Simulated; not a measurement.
# Be(0001) + 1 ML S (top) / vacuum / Be(0001) under bias, part 2 of 2

Wanted: I(V), the biased transmission and the potential profile of Be(0001) + 1 ML S (top) / vacuum / Be(0001).

unnamed code; plane-wave DFT, PBE, PAW files; relaxation of a short slab with its outermost layers held (the session's first sound run).

So far. Step 2 (Relaxation of a short slab): The largest force component on a free atom ends at 0.013 eV/Å, under the tolerance of 0.03, after 5 steps.

## 3. The bias sweep

Bulk layers are now laid under and over the relaxed middle, so that the leads repeat exactly. The density is solved on a 10×10 mesh with one point along the slab's normal, since vacuum closes the cell; the transmission takes a finer 22×22 mesh, because tunnelling weighs small parts of the zone. The current is taken at 300 K, and the energy step of 0.036 eV resolves that Fermi function; the density is filled with the wider smearing of 0.1 eV, which the coarser mesh needs. The outer part of each lead acts as a reservoir. Both signs of the bias are run because the two electrodes differ.

This step: plane-wave DFT, PBE, PAW files; density and current solved under bias between two reservoirs (Landauer), middle relaxed in a short slab, bulk layers laid on.

System of this step: Be(0001) + 1 ML S (top) / vacuum / Be(0001). The cell holds 28 atoms: 27 Be and 1 S. Cell: a = 2.287 Å, b = 2.287 Å, c = 65.420 Å, α = 90.0°, β = 90.0°, γ = 120.0°. It derives from Be. Regions: left lead, 15 atoms (14 Be and 1 S); right lead, 13 atoms (13 Be). Vacuum lies along c.

input.yaml reads:

```yaml
crystal:
  lattice:
    - [2.2866, 0.0, 0.0]
    - [-1.1433, 1.9802536883, 0.0]
    - [0.0, 0.0, 65.4200591047]
  atoms:
    - { symbol: Be, position: [0.3333333333, 0.6666666667, 0.1070008205] }
    - { symbol: Be, position: [0.0, 0.0, 0.1343876805] }
    - { symbol: Be, position: [0.3333333333, 0.6666666667, 0.1617745405] }
    - { symbol: Be, position: [0.0, 0.0, 0.1891614005] }
    - { symbol: Be, position: [0.3333333333, 0.6666666667, 0.2165482605] }
    - { symbol: Be, position: [0.0, 0.0, 0.2439351205] }
    - { symbol: Be, position: [0.3333333333, 0.6666666667, 0.2713219805] }
    - { symbol: Be, position: [0.0, 0.0, 0.2987088405] }
    - { symbol: Be, position: [0.3333333333, 0.6666666667, 0.3260957005] }
    - { symbol: Be, position: [0.0, 0.0, 0.3534825605] }
    - { symbol: Be, position: [0.3333333333, 0.6666666667, 0.3808694205] }
    - { symbol: Be, position: [0.0, 0.0, 0.4082562805] }
    - { symbol: Be, position: [0.3333333333, 0.6666666667, 0.4356357453] }
    - { symbol: Be, position: [0.0, 0.0, 0.4621758545] }
    - { symbol: S, position: [0.0, 0.0, 0.4944919476] }
    - { symbol: Be, position: [0.0, 0.0, 0.5634723431] }
    - { symbol: Be, position: [0.3333333333, 0.6666666667, 0.5917437195] }
    - { symbol: Be, position: [0.0, 0.0, 0.6191305795] }
    - { symbol: Be, position: [0.3333333333, 0.6666666667, 0.6465174395] }
    - { symbol: Be, position: [0.0, 0.0, 0.6739042995] }
    - { symbol: Be, position: [0.3333333333, 0.6666666667, 0.7012911595] }
    - { symbol: Be, position: [0.0, 0.0, 0.7286780195] }
    - { symbol: Be, position: [0.3333333333, 0.6666666667, 0.7560648795] }
    - { symbol: Be, position: [0.0, 0.0, 0.7834517395] }
    - { symbol: Be, position: [0.3333333333, 0.6666666667, 0.8108385995] }
    - { symbol: Be, position: [0.0, 0.0, 0.8382254595] }
    - { symbol: Be, position: [0.3333333333, 0.6666666667, 0.8656123195] }
    - { symbol: Be, position: [0.0, 0.0, 0.8929991795] }
kpoints:
  mp_grid: { grid: [10, 10, 1] }
hamiltonian:
  xc: pbe
scf:
  occupations: { method: fermi_dirac, width: 0.1 }
  max_iter: 80
output:
  current_voltage:
    leads: [[4, 6], [22, 24]]
    bias: [0.5, -0.5, 1.0, -1.0]
    kmesh: [22, 22]
    de: 0.036
    electrode_ends: [14, 15]
  write_potential: true
  write_density: true
  volumetric_format: npy
  elf: true
```

Command:

```bash
dft run input.yaml --threads 8 --pin off --max-ram 14336MiB --backend cpu --events-out ev --progress --plain --runs-dir out
```

Numbers of over 12 decimals in the logs are rounded to 6 here.

The log of the run:

```text
[...]
Crystal: 28 atoms, lattice volume = 296.225 Å³
Basis set: ecut = 420 eV, 5775 PW (Γ)
Bands: 58, of which v1, the nominal top of the filled ones, is band 30 counted from 1 (29 counted from 0)
Symmetry: 6 space group operations
[...]
k-points: 14 of 100 (time reversal used)
[...]
SCF iter   1: F=—  HF=-3403.433602 eV  |F-HF|=—  |Δ(HF+E_count)|=         —  Δρ=7.23e-3  dr2=1.87e1  ethr=1.77e-3  ⟨swp⟩=9.7  Hψ=5787  notcnv=0  defer=129
[...]
SCF iter  10: F=-3403.173053 eV  HF=-3403.173053 eV  |F-HF|=9.42e-9  |Δ(HF+E_count)|=   4.13e-8  Δρ=8.60e-7  dr2=1.10e-8  ethr=1.67e-10  ⟨swp⟩=18.7  Hψ=5116  notcnv=0
SCF 1 converged in 10 iterations: F = -3403.173053 eV  dr2 = 1.10e-8
[...]
bias +0 V, iteration  1: dr2 3.64e-2 eV, mean Fermi level 5.1193 eV
bias +0 V, iteration  2: dr2 1.74e-3 eV, mean Fermi level 5.1239 eV
bias +0 V, iteration  3: dr2 5.43e-5 eV, mean Fermi level 5.1235 eV
bias +0 V, iteration  4: dr2 1.08e-6 eV, mean Fermi level 5.1235 eV
bias +0 V, iteration  5: dr2 6.53e-8 eV, mean Fermi level 5.1236 eV
bias +0.5 V, iteration  1: dr2 5.62e1 eV, mean Fermi level 5.0912 eV
bias +0.5 V, iteration  2: dr2 5.46e0 eV, mean Fermi level 5.1072 eV
bias +0.5 V, iteration  3: dr2 3.34e-2 eV, mean Fermi level 5.1059 eV
bias +0.5 V, iteration  4: dr2 9.70e-4 eV, mean Fermi level 5.1083 eV
bias +0.5 V, iteration  5: dr2 1.06e-4 eV, mean Fermi level 5.1087 eV
bias +0.5 V, iteration  6: dr2 1.42e-5 eV, mean Fermi level 5.1085 eV
bias +0.5 V, iteration  7: dr2 2.12e-6 eV, mean Fermi level 5.1085 eV
bias +0.5 V, iteration  8: dr2 1.54e-7 eV, mean Fermi level 5.1084 eV
bias +0.5 V, iteration  9: dr2 2.79e-8 eV, mean Fermi level 5.1084 eV
bias -0.5 V, iteration  1: dr2 2.14e-3 eV, mean Fermi level 5.1379 eV
bias -0.5 V, iteration  2: dr2 4.42e-4 eV, mean Fermi level 5.1374 eV
bias -0.5 V, iteration  3: dr2 9.44e-6 eV, mean Fermi level 5.1376 eV
bias -0.5 V, iteration  4: dr2 5.16e-6 eV, mean Fermi level 5.1376 eV
bias -0.5 V, iteration  5: dr2 1.49e-7 eV, mean Fermi level 5.1376 eV
bias -0.5 V, iteration  6: dr2 1.80e-8 eV, mean Fermi level 5.1376 eV
bias +1 V, iteration  1: dr2 6.89e-3 eV, mean Fermi level 5.0923 eV
bias +1 V, iteration  2: dr2 8.88e-3 eV, mean Fermi level 5.0920 eV
bias +1 V, iteration  3: dr2 1.41e-3 eV, mean Fermi level 5.0921 eV
bias +1 V, iteration  4: dr2 1.15e-4 eV, mean Fermi level 5.0919 eV
bias +1 V, iteration  5: dr2 8.09e-5 eV, mean Fermi level 5.0917 eV
bias +1 V, iteration  6: dr2 1.03e-5 eV, mean Fermi level 5.0918 eV
bias +1 V, iteration  7: dr2 1.38e-6 eV, mean Fermi level 5.0918 eV
bias +1 V, iteration  8: dr2 5.78e-7 eV, mean Fermi level 5.0918 eV
bias +1 V, iteration  9: dr2 2.45e-7 eV, mean Fermi level 5.0918 eV
bias +1 V, iteration 10: dr2 6.33e-8 eV, mean Fermi level 5.0918 eV
bias -1 V, iteration  1: dr2 1.71e-1 eV, mean Fermi level 5.1557 eV
bias -1 V, iteration  2: dr2 1.65e-2 eV, mean Fermi level 5.1545 eV
bias -1 V, iteration  3: dr2 3.67e-3 eV, mean Fermi level 5.1545 eV
bias -1 V, iteration  4: dr2 2.42e-3 eV, mean Fermi level 5.1544 eV
bias -1 V, iteration  5: dr2 8.44e-5 eV, mean Fermi level 5.1541 eV
bias -1 V, iteration  6: dr2 8.47e-6 eV, mean Fermi level 5.1541 eV
bias -1 V, iteration  7: dr2 5.09e-6 eV, mean Fermi level 5.1542 eV
bias -1 V, iteration  8: dr2 2.76e-7 eV, mean Fermi level 5.1542 eV
bias -1 V, iteration  9: dr2 3.02e-8 eV, mean Fermi level 5.1542 eV
transmission: 190 of 1872 steps passed
transmission: 386 of 1872 steps passed
[...]
transmission: 1872 of 1872 steps passed
WARN: The output density's exchange-correlation potential varies sharply where the density is thin. Do not read a vacuum level from v_tot or v_xc, or from such a field of the output density. On a cell that repeats whose density bears no net charge and no dipole along the vacuum's axis use v_es (v_loc + v_h of the components); under efield.dipole_correction with no amplitude use v_es + v_field, which holds any externa [...]
SCF converged after 10 iterations
Free energy (F): -3403.173053 eV
[...]
Internal energy: -3402.985728 eV  (E = F + TS)
E sigma→0 (E₀):  -3403.079391 eV
Entropy (-TS):   -0.187325 eV (-6.690 meV/atom)
Fermi energy:    5.119750 eV
[...]
--- Band table (eV; the first three rows and the last of 14) ---
  k-point 0: bands = [... 26 lower, 0.6343, 2.3675, 2.5398, 2.5445, 4.6278, 6.7577, 6.8036, 7.6901, ... 24 higher]
  k-point 1: bands = [... 26 lower, 0.9861, 2.6968, 2.8665, 2.8707, 4.8730, 6.8637, 6.9110, 7.8200, ... 24 higher]
  k-point 2: bands = [... 26 lower, 2.0246, 3.6600, 3.8253, 3.8263, 5.3666, 6.0383, 7.1234, 7.1777, ... 24 higher]
  k-point 13: bands = [... 26 lower, 4.8383, 4.8615, 4.8887, 4.9145, 4.9753, 4.9793, 5.1001, 5.1681, ... 24 higher]
--- Current–voltage curve ---
  leads      : [4, 6] from 7.00 to 28.50 and [22, 24] from 38.71 to 58.42 Å, reservoirs outside 20.68 and 45.88
  electrodes : end at 32.35 and 36.86 Å
  density    : 81 bands, filled at a thermal energy of 1.000e-1 eV; current at 300 K
  bias (V)   current (A)   every other point   every other energy   edges, levels   drop (V)   electrons moved   misfit (meV)   iterations
        +0      0.0000e0            0.0000e0             0.0000e0        0.0000e0     +0.000            0.00e0           84.3   5
      +0.5     1.5507e-8           1.6872e-8            1.5498e-8      2.9476e-12     +0.493           5.61e-3           82.8   9
      -0.5    -1.4596e-8          -1.5229e-8           -1.4640e-8      4.6614e-11     -0.494          -5.33e-3           82.3   6
        +1     3.4452e-8           3.4739e-8            3.4462e-8      1.8219e-12     +0.987           1.12e-2           81.6   10
        -1    -2.9299e-8          -2.6726e-8           -2.9435e-8      2.8442e-13     -0.974          -9.15e-3           71.9   9
  At 0 V the conductance is 5.2575e-8 S, 1.1611e12 S/m².
```

Run time: 82 s. Hardware: 8 threads of Arm Neoverse V1, shared host; peak memory 1.4 GiB; 9.1 min of CPU time.

This step gave:

```yaml
free_energy: -3403.1731 eV
energy_at_zero_smearing: -3403.0794 eV
fermi_energy: 5.120 eV
conductance_at_0_v: 1.16e12 S/m²
conductance_at_0_v_per_cell: 6.79e-4 G₀
current_at_0p5_v: 1.55e-8 A
voltage_drop_at_0p5_v: 0.4935 V
current_at_minus_0p5_v: -1.46e-8 A
voltage_drop_at_minus_0p5_v: -0.4936 V
current_at_1_v: 3.45e-8 A
voltage_drop_at_1_v: 0.9867 V
current_at_minus_1_v: -2.93e-8 A
voltage_drop_at_minus_1_v: -0.9739 V
cell_area: 4.528 Å²
i_v_at_the_lowest_positive_bias_per_cell: 4.00e-4 G₀
```

Cell area 4.528 Å². Table of current through one cell, I by bias:

```tsv
bias (V)	current through one cell, I (nA)
-1.000	-29.3
-0.500	-14.6
0.000	0
0.500	15.5
1.000	34.5
```

Curves for up to five of the biases; the window between the two Fermi levels is ±V/2. Table of transmission per spin, zone mean by energy, zero at the mean Fermi level; read off at these points:

```tsv
energy (eV)	0 V	0.5 V	-0.5 V	1 V	-1 V
-0.792	-	-	-	6.6e-4	5.0e-4
-0.720	-	-	-	6.6e-4	5.3e-4
-0.648	-	-	-	6.8e-4	6.2e-4
-0.540	-	6.8e-4	5.8e-4	5.5e-4	3.9e-4
-0.468	-	7.1e-4	6.3e-4	5.4e-4	4.1e-4
-0.396	-	0.00104	5.3e-4	5.2e-4	4.4e-4
-0.324	-	6.7e-4	6.8e-4	3.3e-4	2.4e-4
-0.252	8.4e-4	5.5e-4	4.6e-4	3.2e-4	2.4e-4
-0.180	0.00124	5.5e-4	5.0e-4	0.00436	2.4e-4
-0.144	7.2e-4	5.6e-4	5.7e-4	3.9e-4	2.4e-4
-0.072	0.00124	3.3e-4	2.7e-4	3.2e-4	2.4e-4
0.000	6.1e-4	3.4e-4	2.8e-4	3.1e-4	7.5e-4
0.072	7.6e-4	3.3e-4	2.8e-4	4.7e-4	5.2e-4
0.108	0.00101	3.3e-4	2.7e-4	6.1e-4	6.2e-4
0.144	3.2e-4	3.1e-4	2.7e-4	3.8e-4	4.0e-4
0.252	3.3e-4	3.5e-4	5.5e-4	2.6e-4	2.4e-4
0.324	-	3.7e-4	3.5e-4	3.0e-4	2.7e-4
0.396	-	2.2e-4	2.4e-4	4.8e-4	5.4e-4
0.468	-	2.3e-4	7.4e-4	4.0e-4	4.0e-4
0.540	-	5.1e-5	4.3e-5	4.1e-4	3.3e-4
0.648	-	-	-	2.0e-4	2.1e-4
0.720	-	-	-	2.0e-4	2.4e-4
0.792	-	-	-	1.3e-4	1.4e-4
```

Open channels of the leads at 0 V, zone mean against energy, zero at the Fermi level:

```tsv
energy (eV)	channels left	channels right
-0.288	0.223	0.223
-0.252	0.223	0.223
-0.216	0.223	0.223
-0.180	0.223	0.223
-0.144	0.198	0.198
-0.108	0.198	0.198
-0.072	0.198	0.198
-0.036	0.186	0.186
0.000	0.186	0.186
0.036	0.186	0.186
0.072	0.186	0.161
0.108	0.161	0.161
0.144	0.136	0.161
0.180	0.136	0.136
0.216	0.136	0.136
0.252	0.136	0.136
0.288	0.136	0.136
```

Hartree potential energy less that at 0 V, planar mean against z:

```tsv
z (Å)	0.5 V (eV)	-0.5 V (eV)	1 V (eV)	-1 V (eV)
0.0	-0.0158	0.0112	-0.0282	0.0266
2.5	0.0959	-0.0998	0.195	-0.197
5.0	0.204	-0.206	0.409	-0.410
7.5	0.235	-0.233	0.467	-0.464
10.0	0.235	-0.236	0.469	-0.469
12.5	0.235	-0.238	0.468	-0.473
15.0	0.235	-0.237	0.468	-0.467
17.5	0.234	-0.227	0.467	-0.448
20.0	0.234	-0.228	0.466	-0.447
22.5	0.234	-0.233	0.467	-0.457
25.0	0.235	-0.235	0.469	-0.455
27.5	0.236	-0.235	0.470	-0.456
30.0	0.239	-0.237	0.478	-0.454
32.5	0.234	-0.235	0.466	-0.466
35.0	-0.121	0.126	-0.224	0.207
37.5	-0.258	0.252	-0.517	0.466
40.0	-0.264	0.260	-0.528	0.499
42.5	-0.264	0.264	-0.530	0.526
45.0	-0.261	0.263	-0.523	0.521
47.5	-0.254	0.262	-0.509	0.522
50.0	-0.260	0.263	-0.522	0.525
52.5	-0.268	0.263	-0.536	0.527
55.0	-0.266	0.264	-0.534	0.529
57.5	-0.263	0.263	-0.527	0.528
60.0	-0.247	0.246	-0.494	0.494
62.5	-0.145	0.142	-0.287	0.288
65.0	-0.0344	0.0300	-0.0656	0.0642
```

ELF in the ca plane at fractional y = 1.000, with atoms of Be and S within 0.2 Å of it. It is the smooth field of the valence electrons, not physical close to the nuclei.

Ten even steps from '0' (0.00) to '9' (0.93), each cell a mean:
```
01677776200278876410059951799610023300036787
13676666411467766531147876897300024532246677
55654456655565445666433567753100035776655544
66653246666654235677521345421000036788765433
56654356655665335676433467642000035777665534
34666566533566656653246777886200035654456666
02677776300378876510059952898510024310036777
01578876200278876400069940799610023200026788
```
Columns run along c (16.0 Å, from fractional 0.36 to 0.60 of the cell), rows up along a (2.3 Å). Atoms in or near the plane, at fractional coordinates: Be at (0.41, 0.00), Be at (0.46, 0.00), S at (0.49, 0.00), Be at (0.56, 0.00).

Electrostatic potential energy in the ca plane at fractional y = 1.000, with atoms of Be and S within 0.2 Å of it. With pseudopotentials it is smooth inside the atoms' cores, unlike the true potential.

Values in eV, 5 rows by 16 columns, each cell a mean:
```
-18   4   2 -26  -3   4 -10 -19 -16 -28   5  10   6 -24  -4   4
 -1   0   1  -3   2  -2   1  -1  -3 -12   7  10   8  -1   3  -2
  3  -3   1   3   3  -5   3   3   2  -2   8  10   9   4   4  -5
 -7   2   2 -11   1   1  -3  -8  -9 -22   6  10   7 -10   1   1
-23   4   2 -31  -4   5 -14 -24 -18 -27   4  10   6 -30  -6   5
```
Columns run along c (16.0 Å, from fractional 0.36 to 0.60 of the cell; values clipped at the 3rd and 97th percentile), rows up along a (2.3 Å). Atoms in or near the plane, at fractional coordinates: Be at (0.41, 0.00), Be at (0.46, 0.00), S at (0.49, 0.00), Be at (0.56, 0.00).

Valence density in the ca plane at fractional y = 1.000, with atoms of Be and S within 0.2 Å of it. It is the smooth field of the valence electrons, not physical close to the nuclei.

Values in units of 1e-1 e/Å³, 5 rows by 16 columns, each cell a mean:
```
2.2 2.8 2.7 2.0 2.7 2.8 2.5 2.4 8.6 9.2 2.4 0.1 0.7 1.6 2.3 2.7
2.5 2.6 2.5 2.5 2.5 2.6 2.7 2.3 5.1 7.6 1.3 0.1 0.7 2.3 2.4 2.5
2.5 2.4 2.4 2.5 2.4 2.5 2.7 2.2 3.6 5.5 0.9 0.1 0.7 2.3 2.4 2.4
2.5 2.7 2.6 2.4 2.6 2.7 2.7 2.4 6.7 9.2 1.7 0.1 0.7 2.1 2.4 2.6
2.0 2.8 2.7 1.6 2.7 2.8 2.3 2.3 9.3 7.9 2.8 0.2 0.7 1.2 2.3 2.8
```
Columns run along c (16.0 Å, from fractional 0.36 to 0.60 of the cell), rows up along a (2.3 Å). Atoms in or near the plane, at fractional coordinates: Be at (0.41, 0.00), Be at (0.46, 0.00), S at (0.49, 0.00), Be at (0.56, 0.00).

The biased cycles converged, and the potential of a lead differs from one period to the next by at most 84 meV, more than the few hundredths of an eV wanted.

By hand: at 1 V the transmission averages 5.5e-4 per spin between −V/2 and V/2, so I ≈ G0 T V = 7.748×10⁻⁵ S × 5.5e-4 × 1 V = 4.3e-8 A, against 3.4e-8 A from the program's sum. The plain mean is rough: it gives the window sharp edges and knows nothing of levels between the steps.

## 4. Differences of the sweep

This step: plane-wave DFT, PBE, PAW files; density and current solved under bias between two reservoirs (Landauer), differences of the sweep.

dI/dV by differences against bias:

```tsv
bias (V)	dI/dV by differences (G0 a cell)
-0.750	3.8e-4
-0.250	3.8e-4
0.250	4.0e-4
0.750	4.9e-4
```

Rectification, by row:

```tsv
|V| (V)	I(+V) / |I(-V)|
0.5	1.062
1	1.176
```

## 5. Outcome

```json
{
  "conductance at 0 V": "1.2e12 S/m²",
  "current density at -1 V": "-6.47e11 A/m²",
  "current density at -0.5 V": "-3.22e11 A/m²",
  "current density at 0.5 V": "3.42e11 A/m²",
  "current density at 1 V": "7.61e11 A/m²",
  "voltage drop at 1 V": "0.987 V"
}
```

In words: The junction passes 7.6e11 A/m² at 1 V and has a conductance of 1.2e12 S/m² at 0 V. With 6.8e-4 G0 per surface cell the junction is in the tunnelling regime. 98.7 % of the bias falls between the cuts in the two leads at 1 V, the rest at the reservoirs. From 0.5 to 1 V in size, I/V changes by a factor of 1.1 on the positive branch (near linear) and 1.0 on the negative one (near linear). The conductance at 0 V is 1.7 times I/V at 0.5 V: the 0 V transmission averaged over ±0.25 eV is 7.4e-4; the step from there to 4.0e-4 is the change of the transmission under bias. At ±1 V the current is 1.2 times larger when the lower lead has the higher Fermi level, and the half mesh gives the same sense (1.3). The leads' potential fails to repeat by up to 84 meV, more than the few hundredths of an eV wanted. On every other k-point the current differs by up to 8.8 % (at 0.5 V), a sign, though no proof, that the mesh serves. After relaxation the S layer stands 2.1 Å over the lower face and 4.5 Å under the upper one. A full monolayer in a 1×1 cell is an idealisation; many of these adsorbates order at lower coverage.

[Logs are printed without paths, hosts, clocks, repeated set-up lines and the standing remarks that a program may print on its own settings, such as how far it seeks lower states.]

[Hosts, paths, dates, database ids (printed as entryN), source tags and the programs' standing remarks are cut or masked in the printed files.]
